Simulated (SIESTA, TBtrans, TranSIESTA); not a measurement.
# 5 layers of Rh in Fe(100), on the host's in-plane sites: electron transport, part 3 of 4

How much does the conductance of 5 layers of Rh in Fe(100), on the host's in-plane sites change when one lead's moments are turned? The current runs along the third cell vector; the first and last atoms are layers of the leads.

SIESTA 5.4.2, TranSIESTA 5.4.2 and TBtrans 5.4.2; PBE, numerical atomic orbitals (SZP), PseudoDojo norm-conserving files converted to PSML; Green functions with half-infinite leads (the session's first sound run).

So far. Step 2 (Bulk run of the lead): SIESTA lists orbital radii in bohr. The longest on the lead's atoms, 6.58 bohr, is 3.48 Å, so two such orbitals overlap up to 6.96 Å; the nearest atoms of layers two apart are 10.11 Å apart. The projectors of the pseudopotentials let the Hamiltonian reach a little farther than the overlap. Step 3 (The junction at zero bias, case parallel): The open region is not held to a fixed charge; it ends 0.0015 electron under neutrality, which is small.

## 4. T(E) at 0 V, case parallel

This step: PBE, numerical atomic orbitals (SZP), PseudoDojo norm-conserving files converted to PSML; open system by non-equilibrium Green functions (TBtrans 5.4.2).

With the Hamiltonian fixed, the transmission follows on an energy grid along the real axis; no further self-consistency is needed.

Contents of TBT.fdf:

```
TS.Voltage 0 eV
%block TBT.k
  18 0 0 0.0
  0 18 0 0.0
  0 0 1 0.0
%endblock TBT.k
%block TBT.Contour.line
  from -1.02 eV to 1.02 eV
  delta 0.04 eV
  method mid-rule
%endblock TBT.Contour.line
TBT.T.Bulk true
TBT.DOS.Gf true
TBT.T.Eig 0
TBT.Elecs.Eta 0.0001 eV
%include DEV.fdf
```

Started as:

```sh
$ OMP_NUM_THREADS=1 mpirun -n 4 tbtrans TBT.fdf > parallel.tbt0.out
```

The program printed:

```text
[set-up: chosen lines alone; mixer, timer, moment and ruler lines and repeats of a warning are left out throughout]
                           *  WELCOME TO TBtrans  *
reinit: Reading from file TBT.fdf
reinit: System Label: DEV
tbt: Number of transport k-points = 164
tbt: Electronic temperature (reference)             =  300.0000 K
tbt: No applied bias
tbt:           >> Electrodes <<
tbt: >> Left
tbt:   Chemical shift                               =    0.000000 eV
tbt:   Electronic temperature                       =  300.000000 K
tbt:   Electrode self-energy imaginary Eta          =  0.1000E-03 eV
tbt: >> Right
tbt:   Chemical shift                               =    0.000000 eV
tbt:   Electronic temperature                       =  300.000000 K
tbt:   Electrode self-energy imaginary Eta          =  0.1000E-03 eV
ts:              >> TBtrans contour <<
 Left principal cell is perfect!
 Right principal cell is perfect!
Region (10): [A]-device
  [ 7 -- 16 ]
  [ 1 -- 6 ]
  [ 7 -- 10 ]
  [ 17 -- 22 ]
  [ 13 -- 16 ]
Region (4): [TRI] device region
tbt: [memory] sum of electrode and sparse: 6.784 MB
tbt: Estimated file size of DEV.TBT_UP.nc: 9.231 MB
[...]
Currents (ensure entire Fermi function window):
Left -> Right, V [V] / I [A]:  0.00000     V /  0.00000     A
Left -> Right, V [V] / P [W]:  0.00000     V /  0.00000     W
[...]
tbt: Estimated file size of DEV.TBT_DN.nc: 9.231 MB
[...]
Currents (ensure entire Fermi function window):
Left -> Right, V [V] / I [A]:  0.00000     V /  0.00000     A
Left -> Right, V [V] / P [W]:  0.00000     V /  0.00000     W
```

The job ended after 3.6 min (4 MPI ranks of Arm Neoverse V1, shared host; peak memory 0.26 GiB).

Numbers from this step:

| Item | Value |
| --- | --- |
| transmission of spin up | 1.178 |
| transmission of spin down | 0.2148 |
| open channels, spin up | 2.047 |
| open channels, spin down | 0.6721 |
| conductance | 0.7091 G₀ |
| conductance per area | 6.86e14 S/m² |

Each spin. Transmission against energy, zero at the Fermi level:

```csv
energy (eV),up,down
-1.000,0.918,0.657
-0.920,0.968,0.713
-0.880,1.06,0.690
-0.800,1.17,0.697
-0.720,1.16,0.694
-0.640,1.07,0.624
-0.600,1.10,0.586
-0.520,1.08,0.563
-0.440,1.17,0.466
-0.360,1.15,0.352
-0.320,1.17,0.316
-0.280,1.24,0.286
-0.240,1.23,0.306
-0.160,1.28,0.188
-0.120,1.29,0.215
-0.040,1.20,0.270
0.000,1.18,0.215
0.040,1.14,0.250
0.120,1.03,0.241
0.160,0.924,0.218
0.240,0.816,0.222
0.320,0.721,0.228
0.360,0.704,0.226
0.440,0.674,0.253
0.520,0.691,0.321
0.600,0.711,0.288
0.640,0.742,0.302
0.720,0.766,0.258
0.800,0.777,0.289
0.880,0.782,0.348
0.920,0.784,0.378
1.000,0.789,0.407
```

At the mean Fermi level; k in fractions of b1, b2. Transmission by k, spin up, the first 40 of 164 rows:

```csv
k1,k2,weight,t
-0.4444,0,0.006173,2.893
-0.3889,0,0.006173,1.798
-0.3333,0,0.006173,1.856
-0.2778,0,0.006173,1.759
-0.2222,0,0.006173,1.793
-0.1667,0,0.006173,1.445
-0.1111,0,0.006173,1.83
-0.05556,0,0.006173,2.001
0,0,0.003086,2.787
0.5,0,0.003086,2.074
-0.4444,0.05556,0.006173,0.9588
-0.3889,0.05556,0.006173,0.9886
-0.3333,0.05556,0.006173,1.481
-0.2778,0.05556,0.006173,1.401
-0.2222,0.05556,0.006173,1.163
-0.1667,0.05556,0.006173,1.625
-0.1111,0.05556,0.006173,1.691
-0.05556,0.05556,0.006173,1.799
0,0.05556,0.006173,2.001
0.05556,0.05556,0.006173,1.799
0.1111,0.05556,0.006173,1.691
0.1667,0.05556,0.006173,1.625
0.2222,0.05556,0.006173,1.163
0.2778,0.05556,0.006173,1.401
0.3333,0.05556,0.006173,1.481
0.3889,0.05556,0.006173,0.9886
0.4444,0.05556,0.006173,0.9588
0.5,0.05556,0.006173,1.96e-7
-0.4444,0.1111,0.006173,0.5273
-0.3889,0.1111,0.006173,0.1824
-0.3333,0.1111,0.006173,0.9434
-0.2778,0.1111,0.006173,1.014
-0.2222,0.1111,0.006173,0.9339
-0.1667,0.1111,0.006173,0.9548
-0.1111,0.1111,0.006173,1.929
-0.05556,0.1111,0.006173,1.691
0,0.1111,0.006173,1.83
0.05556,0.1111,0.006173,1.691
0.1111,0.1111,0.006173,1.929
0.1667,0.1111,0.006173,0.9548
```

Mulliken DOS an atom, spin up over height of the atomic layer and energy from the Fermi level.

Ten even steps from '_' (0.09 states/eV) to '@' (1.79 states/eV), each cell a mean:
```
____________________
____________________
____________________
____..::--::..______
______..::..________
____::==++==::______
____..::--::..______
____..==--==..______
..__::======::__....
....--======--....::
::..----------..::--
::..--==--==--..::--
--..====::====..----
--..----::----..----
--..----::----..--==
--..--==--==--::==--
==::--======--::==--
==..----------..====
++::--::::::--::++==
++::--++::++--::++++
##::==------==::##%%
##::--::--::--::##@@
```
Columns: height of the atomic layer (Å) from 9.20 to 23.6 (not evenly spaced); rows upwards: energy from the Fermi level (eV) from -1 to 1.

At the mean Fermi level; k in fractions of b1, b2. Transmission by k, spin down, the first 40 of 164 rows:

```csv
k1,k2,weight,t
-0.4444,0,0.006173,0.4351
-0.3889,0,0.006173,0.1819
-0.3333,0,0.006173,0.4988
-0.2778,0,0.006173,0.472
-0.2222,0,0.006173,0.8199
-0.1667,0,0.006173,0.9964
-0.1111,0,0.006173,1.156
-0.05556,0,0.006173,0.9799
0,0,0.003086,1.731
0.5,0,0.003086,0.02435
-0.4444,0.05556,0.006173,0.02936
-0.3889,0.05556,0.006173,0.0551
-0.3333,0.05556,0.006173,0.6461
-0.2778,0.05556,0.006173,0.0235
-0.2222,0.05556,0.006173,0.6124
-0.1667,0.05556,0.006173,1.082
-0.1111,0.05556,0.006173,0.4142
-0.05556,0.05556,0.006173,1.483
0,0.05556,0.006173,0.9799
0.05556,0.05556,0.006173,1.483
0.1111,0.05556,0.006173,0.4142
0.1667,0.05556,0.006173,1.082
0.2222,0.05556,0.006173,0.6124
0.2778,0.05556,0.006173,0.0235
0.3333,0.05556,0.006173,0.6461
0.3889,0.05556,0.006173,0.0551
0.4444,0.05556,0.006173,0.02936
0.5,0.05556,0.006173,6.34e-8
-0.4444,0.1111,0.006173,8.33e-9
-0.3889,0.1111,0.006173,0.002305
-0.3333,0.1111,0.006173,0.04985
-0.2778,0.1111,0.006173,0.2579
-0.2222,0.1111,0.006173,0.3975
-0.1667,0.1111,0.006173,0.05187
-0.1111,0.1111,0.006173,0.9776
-0.05556,0.1111,0.006173,0.4142
0,0.1111,0.006173,1.156
0.05556,0.1111,0.006173,0.4142
0.1111,0.1111,0.006173,0.9776
0.1667,0.1111,0.006173,0.05187
```

Mulliken DOS an atom, spin down over height of the atomic layer and energy from the Fermi level.

Ten even steps from '_' (0.14 states/eV) to '@' (1.11 states/eV), each cell a mean:
```
==##::__..__::##====
--**....__....**----
::++....__....++::::
..==..........==....
..==::::::..::==__..
__--::..::..::--__..
__--..__..____--__..
__::__::..::__::____
__--__::..::__::____
__::__..::..__::____
..::..::::::..::..__
..::__::::::__::..__
....__......__..::__
::....--::--....--..
--::..--::--..::----
--::..--::--..::--==
++--::==++==::--++**
**--::==::==::--####
##==::++::++::==##%%
##++::**--**::==%%%%
##++::==::==::==%%@@
%%++..==--==..++@@@@
```
Columns: height of the atomic layer (Å) from 9.20 to 23.6 (not evenly spaced); rows upwards: energy from the Fermi level (eV) from -1 to 1.

Each spin. Open channels of the lead against energy, zero at the Fermi level:

```csv
energy (eV),up,down
-1.000,2.45,2.54
-0.960,2.67,2.54
-0.880,2.83,2.54
-0.840,2.64,2.54
-0.800,2.58,2.39
-0.720,2.47,2.28
-0.680,2.37,2.19
-0.640,2.32,2.01
-0.560,2.42,1.89
-0.520,2.37,1.76
-0.440,2.21,1.28
-0.400,2.15,1.15
-0.360,2.18,1.03
-0.280,2.29,0.894
-0.240,2.23,0.869
-0.200,2.15,0.783
-0.120,2.15,0.734
-0.080,2.12,0.685
-0.040,2.10,0.660
0.000,2.05,0.672
0.040,2.07,0.678
0.080,1.92,0.666
0.120,1.95,0.666
0.200,1.75,0.691
0.240,1.58,0.777
0.280,1.40,0.777
0.360,1.22,0.802
0.400,1.20,0.814
0.440,1.14,0.845
0.520,1.10,0.974
0.560,1.10,1.07
0.640,1.11,1.07
0.680,1.11,1.13
0.720,1.12,1.18
0.800,1.14,1.43
0.840,1.17,1.48
0.880,1.17,1.69
0.960,1.14,1.91
1.000,1.19,2.01
```

Each spin; device region. The density of states by energy, zero at the Fermi level; read off at these points; values in states/eV:

```csv
energy (eV),up,down
-1.000,8.54,6.82
-0.920,9.70,6.88
-0.880,9.07,6.59
-0.800,8.52,6.77
-0.720,6.60,6.52
-0.680,7.30,6.41
-0.640,6.29,6.28
-0.600,5.88,5.51
-0.560,8.63,5.71
-0.520,7.08,5.66
-0.440,6.49,4.57
-0.400,7.30,3.58
-0.360,6.29,3.38
-0.320,6.32,3.78
-0.240,5.87,3.65
-0.160,5.92,2.88
-0.120,7.00,2.82
-0.040,6.67,2.98
0.000,5.27,2.90
0.040,5.52,2.86
0.120,6.44,2.95
0.160,5.63,2.27
0.240,4.35,2.67
0.320,3.60,2.16
0.360,4.98,2.24
0.440,2.39,2.53
0.480,7.86,2.60
0.520,2.29,3.84
0.600,2.57,4.40
0.640,2.23,2.96
0.720,1.66,2.66
0.800,1.37,4.39
0.880,1.40,4.55
0.920,1.39,4.01
1.000,1.31,5.92
```

The conductance is 0.709 G0. By hand: With G0 = 2e²/h = 77.48 µS, G = 0.709 × 77.48 µS = 54.9 µS, a resistance of 18.2 kΩ a cell. Per area that is a resistance of 0.00146 Ω µm².

## 5. The second electrode, moments turned, case antiparallel

This step: PBE, numerical atomic orbitals (SZP), PseudoDojo norm-conserving files converted to PSML; periodic bulk run (SIESTA 5.4.2).

System of this step: principal layer of the right lead, moments turned. The cell holds 6 atoms: 6 Fe. Its edges and angles: a = 2.830 Å, b = 2.830 Å, c = 8.490 Å, α = 90.0°, β = 90.0°, γ = 90.0°. The structure's axis is c.

With opposed moments the two leads differ, so the upper one needs an electrode run of its own, started with the moments turned.

Contents of ELECR.fdf:

```
SystemLabel ELECR
NumberOfAtoms 6
NumberOfSpecies 2
%block ChemicalSpeciesLabel
  1 26 Fe
  2 45 Rh
%endblock ChemicalSpeciesLabel
LatticeConstant 1.0 Ang
%block LatticeVectors
  2.830000 0.000000 0.000000
  0.000000 2.830000 0.000000
  0.000000 0.000000 8.490000
%endblock LatticeVectors
AtomicCoordinatesFormat Ang
%block AtomicCoordinatesAndAtomicSpecies
  0.000000 0.000000 0.707500 1
  1.415000 1.415000 2.122500 1
  0.000000 0.000000 3.537500 1
  1.415000 1.415000 4.952500 1
  0.000000 0.000000 6.367500 1
  1.415000 1.415000 7.782500 1
%endblock AtomicCoordinatesAndAtomicSpecies
%block DM.InitSpin
  1 -2.50
  2 -2.50
  3 -2.50
  4 -2.50
  5 -2.50
  6 -2.50
%endblock DM.InitSpin
XC.Functional GGA
XC.Authors PBE
PAO.BasisSize SZP
PAO.EnergyShift 0.01 Ry
PAO.SplitNorm 0.15
Mesh.Cutoff 300 Ry
ElectronicTemperature 300 K
Spin polarized
MaxSCFIterations 200
SCF.MustConverge true
SCF.DM.Tolerance 0.0001
SCF.H.Tolerance 0.001 eV
SCF.Mixer.Method Pulay
SCF.Mixer.Weight 0.05
SCF.Mixer.History 10
WriteMullikenPop 1
%block kgrid.MonkhorstPack
  10 0 0 0.0
  0 10 0 0.0
  0 0 12 0.0
%endblock kgrid.MonkhorstPack
Diag.ParallelOverK true
TS.HS.Save true
TS.DE.Save true
```

Started as:

```sh
$ OMP_NUM_THREADS=1 mpirun -n 4 siesta ELECR.fdf > antiparallel.lead2.out
```

The program printed:

```text
[set-up: chosen lines alone; mixer, timer, moment and ruler lines and repeats of a warning are left out throughout]
                           *  WELCOME TO SIESTA  *
reinit: Reading from file ELECR.fdf
reinit: System Label: ELECR
Semicore shell(s) with  8 electrons included in the valence for Fe
Semicore shell(s) with  8 electrons included in the valence for Rh
# WARNING: This information might be incomplete!
siesta: System type = bulk
initatomlists: Number of atoms, orbitals, and projectors:      6    78   108
redata: Spin configuration                          = collinear
redata: Mesh Cutoff                                 =   300.0000 Ry
redata: Max. number of SCF Iter                     =      200
Total number of electrons:    96.000000
siesta: k-grid: Number of k-points = 660
Attempting to read DM from file... Failed...
InitMesh: MESH = 30 x 30 x 90 = 81000
InitMesh: Mesh cutoff (required, used) =   300.000   310.579 Ry
[...]
iscf     Eharris(eV)        E_KS(eV)     FreeEng(eV)     dDmax    Ef(eV) dHmax(eV)
   scf:    1   -20419.090924   -20449.811251   -20449.823120  0.896636 -2.152376  6.772622
   scf:    2   -20451.669290   -20450.753535   -20450.765372  0.015011 -2.371449  6.086415
   scf:    3   -20456.165878   -20454.709332   -20454.722954  0.114936 -4.292566  0.349335
   scf:    4   -20454.660413   -20454.685937   -20454.699814  0.002673 -4.338541  0.462130
   scf:    5   -20454.861931   -20454.778196   -20454.790632  0.020664 -4.174720  0.087600
   scf:    6   -20454.766996   -20454.773615   -20454.786085  0.004013 -4.122147  0.178266
   scf:    7   -20454.784018   -20454.779689   -20454.792180  0.005648 -4.169346  0.019941
   scf:    8   -20454.779708   -20454.779745   -20454.792201  0.000664 -4.159598  0.032941
   scf:    9   -20454.780692   -20454.780166   -20454.792570  0.001902 -4.159642  0.013334
   scf:   10   -20454.780093   -20454.780135   -20454.792527  0.000218 -4.156030  0.023987
   scf:   11   -20454.780173   -20454.780168   -20454.792576  0.000295 -4.161417  0.007571
   scf:   12   -20454.780281   -20454.780212   -20454.792615  0.001040 -4.159159  0.005643
   scf:   13   -20454.780208   -20454.780211   -20454.792619  0.000081 -4.160729  0.000404
SCF Convergence by DM+H criterion
max |DM_out - DM_in|         :     0.0000807984
max |H_out - H_in|      (eV) :     0.0004036693
SCF cycle converged after 13 iterations
[...]
siesta: E_KS(eV) =           -20454.7802
[...]
Max    0.000000    constrained
[...]
siesta: Final energy (eV):
siesta:  Band Struct. =   -3445.798962
siesta:       Kinetic =    9469.962287
siesta:       Hartree =    5050.785949
siesta:         Edftu =       0.000000
siesta:       Eso     =       0.000000
siesta:    Ext. field =       0.000000
siesta:         Exch. =   -2753.308846
siesta:         Corr. =    -157.732178
siesta:     Bulk bias =       0.000000
siesta:   Exch.-corr. =   -2911.041024
siesta:  Ion-electron =  -20092.945473
siesta:       Ion-ion =  -11971.541950
siesta:       Ekinion =       0.000000
siesta: D3 dispersion =       0.000000
siesta:         Total =  -20454.780211
siesta:         Fermi =      -4.160729
[...]
WARNING: BASIS_ENTHALPY and BASIS_HARRIS_ENTHALPY files are deprecated. They will be removed in future releases.
[...]
Mulliken Atomic Populations:
Atom #   charge [q] valence [e]      Sz [e]  Species
     1     0.000000   16.000000   -2.143884  Fe
     2     0.000000   16.000000   -2.143884  Fe
     3     0.000000   16.000000   -2.143884  Fe
     4    -0.000000   16.000000   -2.143884  Fe
     5    -0.000000   16.000000   -2.143884  Fe
     6    -0.000000   16.000000   -2.143884  Fe
-------------------------------------------
 Total    -0.000000              -12.863305
[...]
Job completed
Job completed
```

Wall time 34 s (4 MPI ranks); peak memory 0.72 GiB.

Numbers from this step:

```
orbitals : 78
```

Mulliken moment by atom:

```csv
atom,Mulliken moment (μB)
Fe1,-2.14
Fe2,-2.14
Fe3,-2.14
Fe4,-2.14
Fe5,-2.14
Fe6,-2.14
```

[end of part 3 of 4]

[Logs are printed without paths, hosts, clocks, repeated set-up lines and the standing remarks that a program may print on its own settings, such as how far it seeks lower states.]

[Hosts, paths, dates, database ids (printed as entryN), source tags and the programs' standing remarks are cut or masked in the printed files.]

[The hand estimate by Mott's formula is printed only where it lies within 25 % of the full integral.]
